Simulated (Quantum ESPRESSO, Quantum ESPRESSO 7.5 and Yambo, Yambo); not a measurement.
# GaN (honeycomb monolayer): a self-consistent loop beyond G0W0, cycle by cycle

Aim: iterate the self-energy on GaN (honeycomb monolayer) and follow the gap from cycle to cycle.

Method: PBE and many-body steps on it, plane waves, in Quantum ESPRESSO 7.5 and Yambo 5.3.0.

## Step 1: The starting structure

The cell holds 2 atoms: 1 Ga and 1 N. Cell: a = 3.213 Å, b = 3.213 Å, c = 14.000 Å, α = 90.0°, β = 90.0°, γ = 120.0°. Vacuum lies along c.

The structure was relaxed with PBE. The runs that relaxed it are not among those shown.

## Step 2: Empty states on the mesh, 6×6×1 mesh, 67 bands

This step: Quantum ESPRESSO 7.5; DFT, PBE, plane waves, norm-conserving pseudopotentials.

The sums over transitions need many empty states on a uniform mesh; this step solves for them.

Input file pw.in:

```
&control
  calculation = 'nscf'
  prefix = 'x'
  outdir = 'o'
  pseudo_dir = 'pseudo'
/
&system
  ibrav = 0
  nat = 2
  ntyp = 2
  ecutwfc = 72.0
  nbnd = 67
  force_symmorphic = .true.
/
&electrons
  conv_thr = 1e-9
  electron_maxstep = 80
  diago_full_acc = .true.
  diago_thr_init = 5e-6
/
ATOMIC_SPECIES
  Ga 69.723 Ga.upf
  N 14.007 N.upf
CELL_PARAMETERS angstrom
  3.2128946041 -0.0000000000 0.0000000000
  -1.6064473020 2.7824483469 0.0000000000
  0.0000000000 0.0000000000 14.0000000000
ATOMIC_POSITIONS crystal
  Ga 0.3333333333 0.6666666667 0.5000398335
  N 0.6666666667 0.3333333333 0.4999601665
K_POINTS automatic
  6 6 1 0 0 0
```

Command:

```
$ OMP_NUM_THREADS=1 mpirun -n 4 pw.x -nk 4 -in pw.in > pw.out
```

Log:

```text
Program PWSCF v.7.5 starts

     This program is part of the open-source Quantum ESPRESSO suite
     for quantum simulation of materials; please cite
         "P. Giannozzi et al., J. Phys.:Condens. Matter 21 395502 (2009);
         "P. Giannozzi et al., J. Phys.:Condens. Matter 29 465901 (2017);
         "P. Giannozzi et al., J. Chem. Phys. 152 154105 (2020);
     in publications or presentations arising from this work. More details at

     Atomic positions and unit cell read from directory:
     o/x.save/

     Message from routine setup:
[...]
30.6021  31.1701  31.1702

          k = 0.0000 0.3849 0.0000 (  8718 PWs)   bands (ev):

[...]
27.1535  27.2375  27.5093  27.9306  28.6188  29.4870  29.9419  30.2531
    30.5101  31.3784  31.4142  31.6018  31.7089  32.8410  33.0536  33.5704
    33.6869  34.3443  34.5839

          k = 0.0000-0.5774 0.0000 (  8714 PWs)   bands (ev):

     [... further k-points ...]

     highest occupied, lowest unoccupied level (ev):    -2.4504   -0.2760

     XML data file, pseudopotentials, collected wavefunctions

=------------------------------------------------------------------------------=
   JOB DONE.
=------------------------------------------------------------------------------=
```

Elapsed: 7.7 s, on 4 MPI ranks of Arm Neoverse V2, shared host; peak memory 0.46 GiB.

Numbers from this step:

```yaml
gap: 2.174 eV
k_of_the_valence_top: 0.3333, 0.3333, 0
k_of_the_conduction_bottom: 0, 0, 0
least_direct_gap: 2.507 eV
k_points_computed: 7
lowest_point_of_the_top_converged_band_above_the_valence_top: 33.62 eV
```

On this mesh the gap is 2.174 eV.

The density comes from a self-consistent run that is not shown.

## Step 3: Conversion and set-up

This step: Yambo 5.3.0; conversion and set-up on PBE, plane waves, norm-conserving pseudopotentials.

The states are converted to the many-body program's format and the q mesh is built.

Command:

```
$ (cd o/x.save; p2y > p2y.log; mv SAVE ../..); yambo > setup.log
```

Log:

```text
 Yambo, version 5.3.0

 [02] CORE Variables Setup
 =========================

  [02.01] Unit cells
  ==================

  Cell kind             :  HCP
  Atoms in the cell     :  Ga  N
  number of Ga atoms    :  1
  number of N  atoms    :  1

  List of atomic masses
  Mass of Ga    :  69.72300
  Mass of N     :  14.00700

  List of atomic coordinates    : [cc]
  Ga1       : -0.24058E-09   3.5054       13.229      order 1
  N1       :   3.03575   1.75269  13.22703  order 2

  Alat factors          :   6.07149   5.25807  26.45617 [a.u.]
  Direct lattice volume :  844.5945 [a.u.]
[...]
BZ  Q-points                                      :   36

 K/Q-points units:
 rlu = crystal or reduced units; cc = cartesian coordinates; iku = interal k-units

 Q [1]          [rlu]:  0.000000  0.000000  0.000000
 Q [2]          [rlu]:  0.89999E-17  0.16667       0.0000
 Q [3]          [rlu]:  0.18000E-16  0.33333       0.0000
 Q [4]          [rlu]: -0.27000E-16 -0.50000       0.0000
 Q [5]          [rlu]:  0.166667  0.166667  0.000000
 Q [6]          [rlu]:  0.166667  0.333333  0.000000
 Q [7]          [rlu]:  0.333333  0.333333  0.000000

  [03.01] X indexes
  =================

   [03.01.01] Sigma indexes
   ========================

 [06] Game Over & Game summary
```

## Step 4: G0W0

G0W0 replaces the xc potential by the self-energy, built once from these orbitals. Only a window of levels is corrected, while the sums run over the empty bands that the input names.

This step: G0W0 on PBE, plane waves, norm-conserving pseudopotentials.

Input file gw1.in:

```
HF_and_locXC
gw0
dyson
ppa
em1d
rim_cut
rim_w
RandQpts= 3000000
RandGvec= 100 RL
CUTGeo= "slab z"
RandGvecW= 9 RL
EXXRLvcs= 72 Ry
VXCRLvcs= 288 Ry
Chimod= "HARTREE"
% BndsRnXp
 1 | 67 |
%
NGsBlkXp= 9.5 Ry
% LongDrXp
 1 | 1 | 0 |
%
% GbndRnge
 1 | 67 |
%
DysSolver= "n"
ExtendOut
PPAPntXp= 27.21138 eV
% QPkrange
 1 | 7 | 6 | 13 |
%
```

Command:

```
$ OMP_NUM_THREADS=1 mpirun -n 4 yambo -F gw1.in -J gw1 -C gw1 > gw1.log
```

Log:

```text
 Yambo, version 5.3.0

 [02] CORE Variables Setup
 =========================

  [... cell, symmetries and grids as in the set-up ...]

  [02.05] Energies & Occupations
  ==============================

  [X] === General ===
  [X] Electronic Temperature                        :  0.000000  0.000000 [eV K]
  [X] Bosonic    Temperature                        :  0.000000  0.000000 [eV K]
  [X] Finite Temperature mode                       : no
  [X] El. density                                   :  0.14382E+24 [cm-3]
  [X] Fermi Level                                   : -2.450355 [eV]

  [X] === Gaps and Widths ===
  [X] Conduction Band Min                           :  2.174319 [eV]
  [X] Valence Band Max                              :  0.000000 [eV]
  [X] Filled Bands                                  :   9
  [X] Empty Bands                                   :   10   67
  [X] Direct Gap                                    :  2.507052 [eV]
  [X] Direct Gap localized at k                     :  1
  [X] Indirect Gap                                  :  2.174319 [eV]
  [X] Indirect Gap between kpts                     :   7   1
  [X] Last valence band width                       :  1.381642 [eV]
  [X] 1st conduction band width                     :  2.911372 [eV]

 [03] Transferred momenta grid and indexing
 ==========================================

 IBZ Q-points                                      :   7
 BZ  Q-points                                      :   36

 K/Q-points units:
 rlu = crystal or reduced units; cc = cartesian coordinates; iku = interal k-units

 Q [1]          [rlu]:  0.000000  0.000000  0.000000
 Q [2]          [rlu]:  0.89999E-17  0.16667       0.0000
 Q [3]          [rlu]:  0.18000E-16  0.33333       0.0000
 Q [4]          [rlu]: -0.27000E-16 -0.50000       0.0000
 Q [5]          [rlu]:  0.166667  0.166667  0.000000
 Q [6]          [rlu]:  0.166667  0.333333  0.000000
 Q [7]          [rlu]:  0.333333  0.333333  0.000000

 [04] Coloumb potential Random Integration (RIM)
 ===============================================

 Performing RIM of v_slab

  [04.01] RIM initialization
  ==========================

  * Diagonal components only detected *

  8 x (sBL volume)        :  0.065265 [a.u.]
  sBZ random points       :  3000000
  Points outside the sBZ  :  24000829
  RL volume               :  0.293692 [a.u.]
  Integrated volume       :  0.293681 [a.u.]

  [04.02] RIM integrals
  =====================

  Gamma point sphere radius             :  0.046764 [a.u.]
  Points outside the sphere             :  2398884
  [Int_sBZ(q=0) 1/q^2]*(Vol_sBZ)^(-1/3) =:  7.556501
                                 should be <:  7.795600

  Summary of Coulomb integrals for non-metallic bands |Q|[au] RIM/Bare

  Q [1] 0.100000E-4 0.969329 * Q [2] 0.199160 1.030354
  Q [5] 0.344956 1.033340 * Q [3] 0.398320 1.028481
  Q [6] 0.526928 1.018925 * Q [4] 0.597481 1.015290
  Q [7] 0.689911 1.011526
  Non-periodic chartesian directions : none
  Optical renormalization            :  26.45617 [au]
  Polarizability dimension           : length

 [05] Coloumb potential CutOffslab
 =================================

 Cut directionsZ
 Slab Cutoff:Z
 Symmetry test passed : yes

 [06] Dipoles
 ============

  [06.01] Setup: observables and procedures
  =========================================

 [07] Dynamic Dielectric Matrix (PPA)
 ====================================

 [WR./gw1//ndb.pp]---------------------------------------------------------------
  Brillouin Zone Q/K grids (IBZ/BZ)                :    7   36    7   36
  RL vectors                                       :  10775 [WF]
  Coulomb cutoff potential                         : slab z
  Electronic Temperature                           :  0.000000 [K]
  Bosonic    Temperature                           :  0.000000 [K]
  PPA    diel. fun.  energies                      : Perdew, Burke & Ernzerhof(X)+Perdew, Burke & Ernzerhof(C)
  wavefunctions                                    : Perdew, Burke & Ernzerhof(X)+Perdew, Burke & Ernzerhof(C)
[...]
<7|nlXC|7> = -17.19321  0.25297E-17 <7|lXC|7> = -12.34633 -0.47204E-16
 <8|nlXC|8> = -21.37744 -0.58276E-17 <8|lXC|8> = -18.32669 -0.37763E-15
 <9|nlXC|9> = -21.37747 -0.10508E-17 <9|lXC|9> = -18.32673 -0.18882E-15
 <10|nlXC|10> = -7.173773 -0.91016E-18 <10|lXC|10> = -10.91301 -0.94408E-16
 <11|nlXC|11> = -2.491870 -0.13615E-18 <11|lXC|11> = -4.731608  0.39340E-25
[...]
Corrections @ K [2] :  [eV]
[...]
Corrections @ K [3] :  [eV]
[...]
Corrections @ K [4] :  [eV]
[...]
Corrections @ K [5] :  [eV]
[...]
Corrections @ K [6] :  [eV]
[...]
Corrections @ K [7] :  [eV]
[...]
<11|nlXC|11> = -7.897988 -0.45381E-17 <11|lXC|11> = -13.80990  0.18882E-15
 <12|nlXC|12> = -1.931553  0.32046E-18 <12|lXC|12> = -5.630893 -0.70806E-16
 <13|nlXC|13> = -4.436285 -0.57039E-18 <13|lXC|13> = -9.309106  0.70806E-16

  [08.01] Hartree-Fock occupations report
  =======================================

  [Hartree-Fock] === General ===
  [Hartree-Fock] Electronic Temperature             :  0.000000  0.000000 [eV K]
  [Hartree-Fock] Bosonic    Temperature             :  0.000000  0.000000 [eV K]
  [Hartree-Fock] Finite Temperature mode            : no
  [Hartree-Fock] El. density                        :  0.14382E+24 [cm-3]
  [Hartree-Fock] Fermi Level                        : -2.450355 [eV]

  [Hartree-Fock] === Gaps and Widths ===
  [Hartree-Fock] Conduction Band Min                :  5.913554 [eV]
  [Hartree-Fock] Valence Band Max                   : -3.383476 [eV]
  [Hartree-Fock] Filled Bands                       :   9
  [Hartree-Fock] Empty Bands                        :   10   67
  [Hartree-Fock] Direct Gap                         :  9.297031 [eV]
  [Hartree-Fock] Direct Gap localized at k          :  1
  [Hartree-Fock] Indirect Gap                       :  9.297031 [eV]
  [Hartree-Fock] Indirect Gap between kpts          :  1  1
  [Hartree-Fock] Last valence band width            :  2.244748 [eV]
  [Hartree-Fock] 1st conduction band width          :  3.220712 [eV]

 [09] Dyson equation: Newton solver
 ==================================

  [09.01] RIM-W interpolation
  ===========================

  [WARNING] RIM-W works only for 2D semiconductors with slab cutoff
  Found compatible q grid: 2D
  q_min[ 1 ]:  0.16667      0.92279E-11   0.0000     [rlu]
   0.166667  0.083333  0.000000 [iku]
  q_min[ 2 ]:  0.89999E-17  0.16667       0.0000     [rlu]
   0.89999E-17  0.16667       0.0000     [iku]
  G-vectors :   9
  G-vectors loaded:   63
  Number of interpolated frequencies:  2

  Evaluating coefficients q = 0
  Evaluating coefficients q = 0

  [09.02] RIM-W integrals
  =======================

  8 x (sBL volume)        :  0.065265 [a.u.]
  sBZ random points       :  3000000
  Points outside the sBZ  :  24000829
  RL volume               :  0.293692 [a.u.]
  Integrated volume       :  0.293681 [a.u.]

  [09.03] RIM integrals
  =====================

  Comparison between head Wc = W - v averages: < Wc > [au] RIM-W/RIM

   < -Wc [Q = 1] > 0.208670E-1 0.133078E-4 * < -Wc [Q = 2] > 0.003567 0.003371
   < -Wc [Q = 3] > 0.596020E-3 0.581120E-3 * < -Wc [Q = 4] > 0.189668E-3 0.186817E-3
   < -Wc [Q = 5] > 0.887890E-3 0.861589E-3 * < -Wc [Q = 6] > 0.276412E-3 0.272333E-3
   < -Wc [Q = 7] > 0.128374E-3 0.127394E-3

  Comparison between head Wc = W - v averages: < Wc > [au] RIM-W/RIM

   < -Wc [G = 1,G`=0] > 0.208670E-1 0.133078E-4 * < -Wc [G = 2,G`=0] >-0.001965 0.000000
   < -Wc [G = 3,G`=0] >-0.001965 0.000000 * < -Wc [G = 4,G`=0] > 0.174363E-3  0.00000
   < -Wc [G = 5,G`=0] > 0.174363E-3  0.00000 * < -Wc [G = 6,G`=0] >-0.812003E-4  0.00000
   < -Wc [G = 7,G`=0] >-0.812003E-4  0.00000 * < -Wc [G = 8,G`=0] > 0.586350E-5  0.00000
   < -Wc [G = 9,G`=0] > 0.586350E-5  0.00000

 [10] G0W0 (W PPA)
 =================

 [  GW  ] Bands range     :    1   67
 [GW/PPA] G damping       :  0.100000 [eV]

 QP @ state[ 1 ] K range:   1   7
 QP @ state[ 1 ] b range:   6  13

  Sc/G bands                                       :    1   67
  Sc/G damping                                     :  0.100000 ev
  Sc bands terminator                              : no
  Sx RL components                                 :   8789

  QP @ state[ 1 ] K range                          :   1   7
  QP @ state[ 1 ] b range                          :   6  13
  GF energies kind                                 : Perdew, Burke & Ernzerhof(X)+Perdew, Burke & Ernzerhof(C)
  GF WF`s kind                                     : Perdew, Burke & Ernzerhof(X)+Perdew, Burke & Ernzerhof(C)
  Xs energies kind                                 : Perdew, Burke & Ernzerhof(X)+Perdew, Burke & Ernzerhof(C)
  Xs WF`s kind                                     : Perdew, Burke & Ernzerhof(X)+Perdew, Burke & Ernzerhof(C)

 [14] Game Over & Game summary
```

This step gave:

```
G0W0 gap on the mesh                         : 3.933 eV
starting gap on the mesh                     : 2.174 eV
k of the valence top                         : 0.3333, 0.3333, 0
k of the conduction bottom                   : 0, 0, 0
least direct G0W0 gap on the computed points : 3.973 eV
Z at the valence top                         : 0.7725
Z at the conduction bottom                   : 0.8289
```

The gap on the mesh goes from 2.17 eV to 3.93 eV, a correction of +1.76 eV.

## Step 5: evGW0, cycle 1

This step: evGW0 on PBE, plane waves, norm-conserving pseudopotentials.

gw2.in, as its differences from gw1.in of step 4:

```diff
@@ -30 +30,2 @@
 %
+GfnQPdb= "E < ./gw1/ndb.QP"
```

Command:

```
$ OMP_NUM_THREADS=1 mpirun -n 4 yambo -F gw2.in -J gw2,gw1_W -C gw2 > gw2.log
```

Log:

```text
 Yambo, version 5.3.0

 [02] CORE Variables Setup
 =========================

  [... cell, symmetries and grids as in the set-up ...]

  [02.05] Energies & Occupations
  ==============================

  [X] === General ===
  [X] Electronic Temperature                        :  0.000000  0.000000 [eV K]
  [X] Bosonic    Temperature                        :  0.000000  0.000000 [eV K]
  [X] Finite Temperature mode                       : no
  [X] El. density                                   :  0.14382E+24 [cm-3]
  [X] Fermi Level                                   : -2.450355 [eV]

  [X] === Gaps and Widths ===
  [X] Conduction Band Min                           :  2.174319 [eV]
  [X] Valence Band Max                              :  0.000000 [eV]
  [X] Filled Bands                                  :   9
  [X] Empty Bands                                   :   10   67
  [X] Direct Gap                                    :  2.507052 [eV]
  [X] Direct Gap localized at k                     :  1
  [X] Indirect Gap                                  :  2.174319 [eV]
  [X] Indirect Gap between kpts                     :   7   1
  [X] Last valence band width                       :  1.381642 [eV]
  [X] 1st conduction band width                     :  2.911372 [eV]

 [03] Transferred momenta grid and indexing
 ==========================================

 IBZ Q-points                                      :   7
 BZ  Q-points                                      :   36

 K/Q-points units:
 rlu = crystal or reduced units; cc = cartesian coordinates; iku = interal k-units

 Q [1]          [rlu]:  0.000000  0.000000  0.000000
 Q [2]          [rlu]:  0.89999E-17  0.16667       0.0000
 Q [3]          [rlu]:  0.18000E-16  0.33333       0.0000
[...]
[G+QP] Direct Gap localized at k                  :  1
  [G+QP] Indirect Gap                               :  3.933499 [eV]
  [G+QP] Indirect Gap between kpts                  :   7   1
  [G+QP] Last valence band width                    :  1.933098 [eV]
  [G+QP] 1st conduction band width                  :  2.832306 [eV]

  [coarse-grid] Minimum Bare Gap        [ev]:  2.174319
  [coarse-grid] Minimum Gap Correction  [ev]:  1.759180

  Eqp @ K [1]
  -14.14300 -12.63250 -12.63250 -12.31521 -12.31521 -11.10858  -3.44424  -0.04008
   -0.03999   3.93350   6.11831   5.78486   7.29507   8.54856  11.06781  11.31417
   12.19220  12.19220  15.58202  15.69578  17.23598  20.47406  20.47406  20.73987
  Eqp @ K [2]
[...]
Eqp @ K [3]
[...]
Eqp @ K [4]
[...]
Eqp @ K [5]
[...]
Eqp @ K [6]
[...]
Eqp @ K [7]
[...]
0.00000   6.41596   9.99961  10.35071  11.35215  11.51096  12.42325  12.65042
   12.89387  13.28206  13.28527  13.78697  14.03902  14.33016  15.06596  15.06923

 [08] Dipoles
 ============

  [08.01] Setup: observables and procedures
  =========================================

 [09] Dynamic Dielectric Matrix (PPA)
 ====================================

  Sc/G bands                                       :    1   67
  Sc/G damping                                     :  0.100000 ev
  Sc bands terminator                              : no
  Sx RL components                                 :   8789

  QP @ state[ 1 ] K range                          :   1   7
  QP @ state[ 1 ] b range                          :   6  13
  GF energies kind                                 : Perdew, Burke & Ernzerhof(X)+Perdew, Burke & Ernzerhof(C)+ E < ./gw1/ndb.QP + @E Fit
  GF WF`s kind                                     : Perdew, Burke & Ernzerhof(X)+Perdew, Burke & Ernzerhof(C)
  Xs energies kind                                 : Perdew, Burke & Ernzerhof(X)+Perdew, Burke & Ernzerhof(C)
  Xs WF`s kind                                     : Perdew, Burke & Ernzerhof(X)+Perdew, Burke & Ernzerhof(C)

 [16] Game Over & Game summary
```

This step gave:

| Property | Result |
| --- | --- |
| quasiparticle gap on the mesh | 4.169 eV |
| gap of the density functional on the mesh | 2.174 eV |
| k of the valence top | 0.3333, 0.3333, 0 |
| k of the conduction bottom | 0, 0, 0 |
| least direct quasiparticle gap on the computed points | 4.172 eV |
| Z at the valence top | 0.7777 |
| Z at the conduction bottom | 0.8504 |

Against G0W0 in Yambo (6×6×1 mesh, 67 bands, screening to 129.3 eV, Godby-Needs plasmon pole), the gap moves by +0.235 eV.

The program's own table gives 4.372 eV, which is too large where the input levels are shifted: this version takes Σc at the unshifted level E₀, yet steps from the shifted one. The value above is the Newton step from E₀, E₀ + Z(Σc + Σx − Vxc), rebuilt from the printed columns.

## Step 6: evGW0, cycle 2

The corrected levels of the last cycle go back in.

gw3.in, as its differences from gw2.in of step 5:

```diff
@@ -30,2 +30,2 @@
 %
-GfnQPdb= "E < ./gw1/ndb.QP"
+GfnQPdb= "E < ./gw2_fix/ndb.QP"
```

Command:

```
$ OMP_NUM_THREADS=1 mpirun -n 4 yambo -F gw3.in -J gw3,gw1_W -C gw3 > gw3.log
```

Log:

```text
 Yambo, version 5.3.0

 [02] CORE Variables Setup
 =========================

  [... cell, symmetries and grids as in the set-up ...]

  [02.05] Energies & Occupations
  ==============================

  [X] === General ===
  [X] Electronic Temperature                        :  0.000000  0.000000 [eV K]
  [X] Bosonic    Temperature                        :  0.000000  0.000000 [eV K]
  [X] Finite Temperature mode                       : no
  [X] El. density                                   :  0.14382E+24 [cm-3]
[...]
Sx RL components                                 :   8789

  QP @ state[ 1 ] K range                          :   1   7
  QP @ state[ 1 ] b range                          :   6  13
  GF energies kind                                 : Perdew, Burke & Ernzerhof(X)+Perdew, Burke & Ernzerhof(C)+ E < ./gw1/ndb.QP + @E Fit+ E < ./gw2_fix/
  GF WF`s kind                                     : Perdew, Burke & Ernzerhof(X)+Perdew, Burke & Ernzerhof(C)
  Xs energies kind                                 : Perdew, Burke & Ernzerhof(X)+Perdew, Burke & Ernzerhof(C)
  Xs WF`s kind                                     : Perdew, Burke & Ernzerhof(X)+Perdew, Burke & Ernzerhof(C)

 [16] Game Over & Game summary
```

Numbers from this step:

```
quasiparticle gap on the mesh                         : 4.193 eV
gap of the density functional on the mesh             : 2.174 eV
k of the valence top                                  : 0, 0, 0
k of the conduction bottom                            : 0, 0, 0
least direct quasiparticle gap on the computed points : 4.193 eV
```

Against the cycle before, the gap moves by +0.024 eV.

The program's own table gives 4.416 eV, which is too large where the input levels are shifted: this version takes Σc at the unshifted level E₀, yet steps from the shifted one. The value above is the Newton step from E₀, E₀ + Z(Σc + Σx − Vxc), rebuilt from the printed columns.

[end of part 1 of 2]

[Paths, hosts, dates, memory and timing lines, banners, echoed tables and standing remarks are left out of the program output.]

[Logs are printed without paths, hosts, clocks, repeated set-up lines and the standing remarks that a program may print on its own settings, such as how far it seeks lower states.]

[Runs of the session that timed out or met a known fault of the program may be left out.]

[Hosts, paths, dates, database ids (printed as entryN), source tags and the programs' standing remarks are cut or masked in the printed files.]
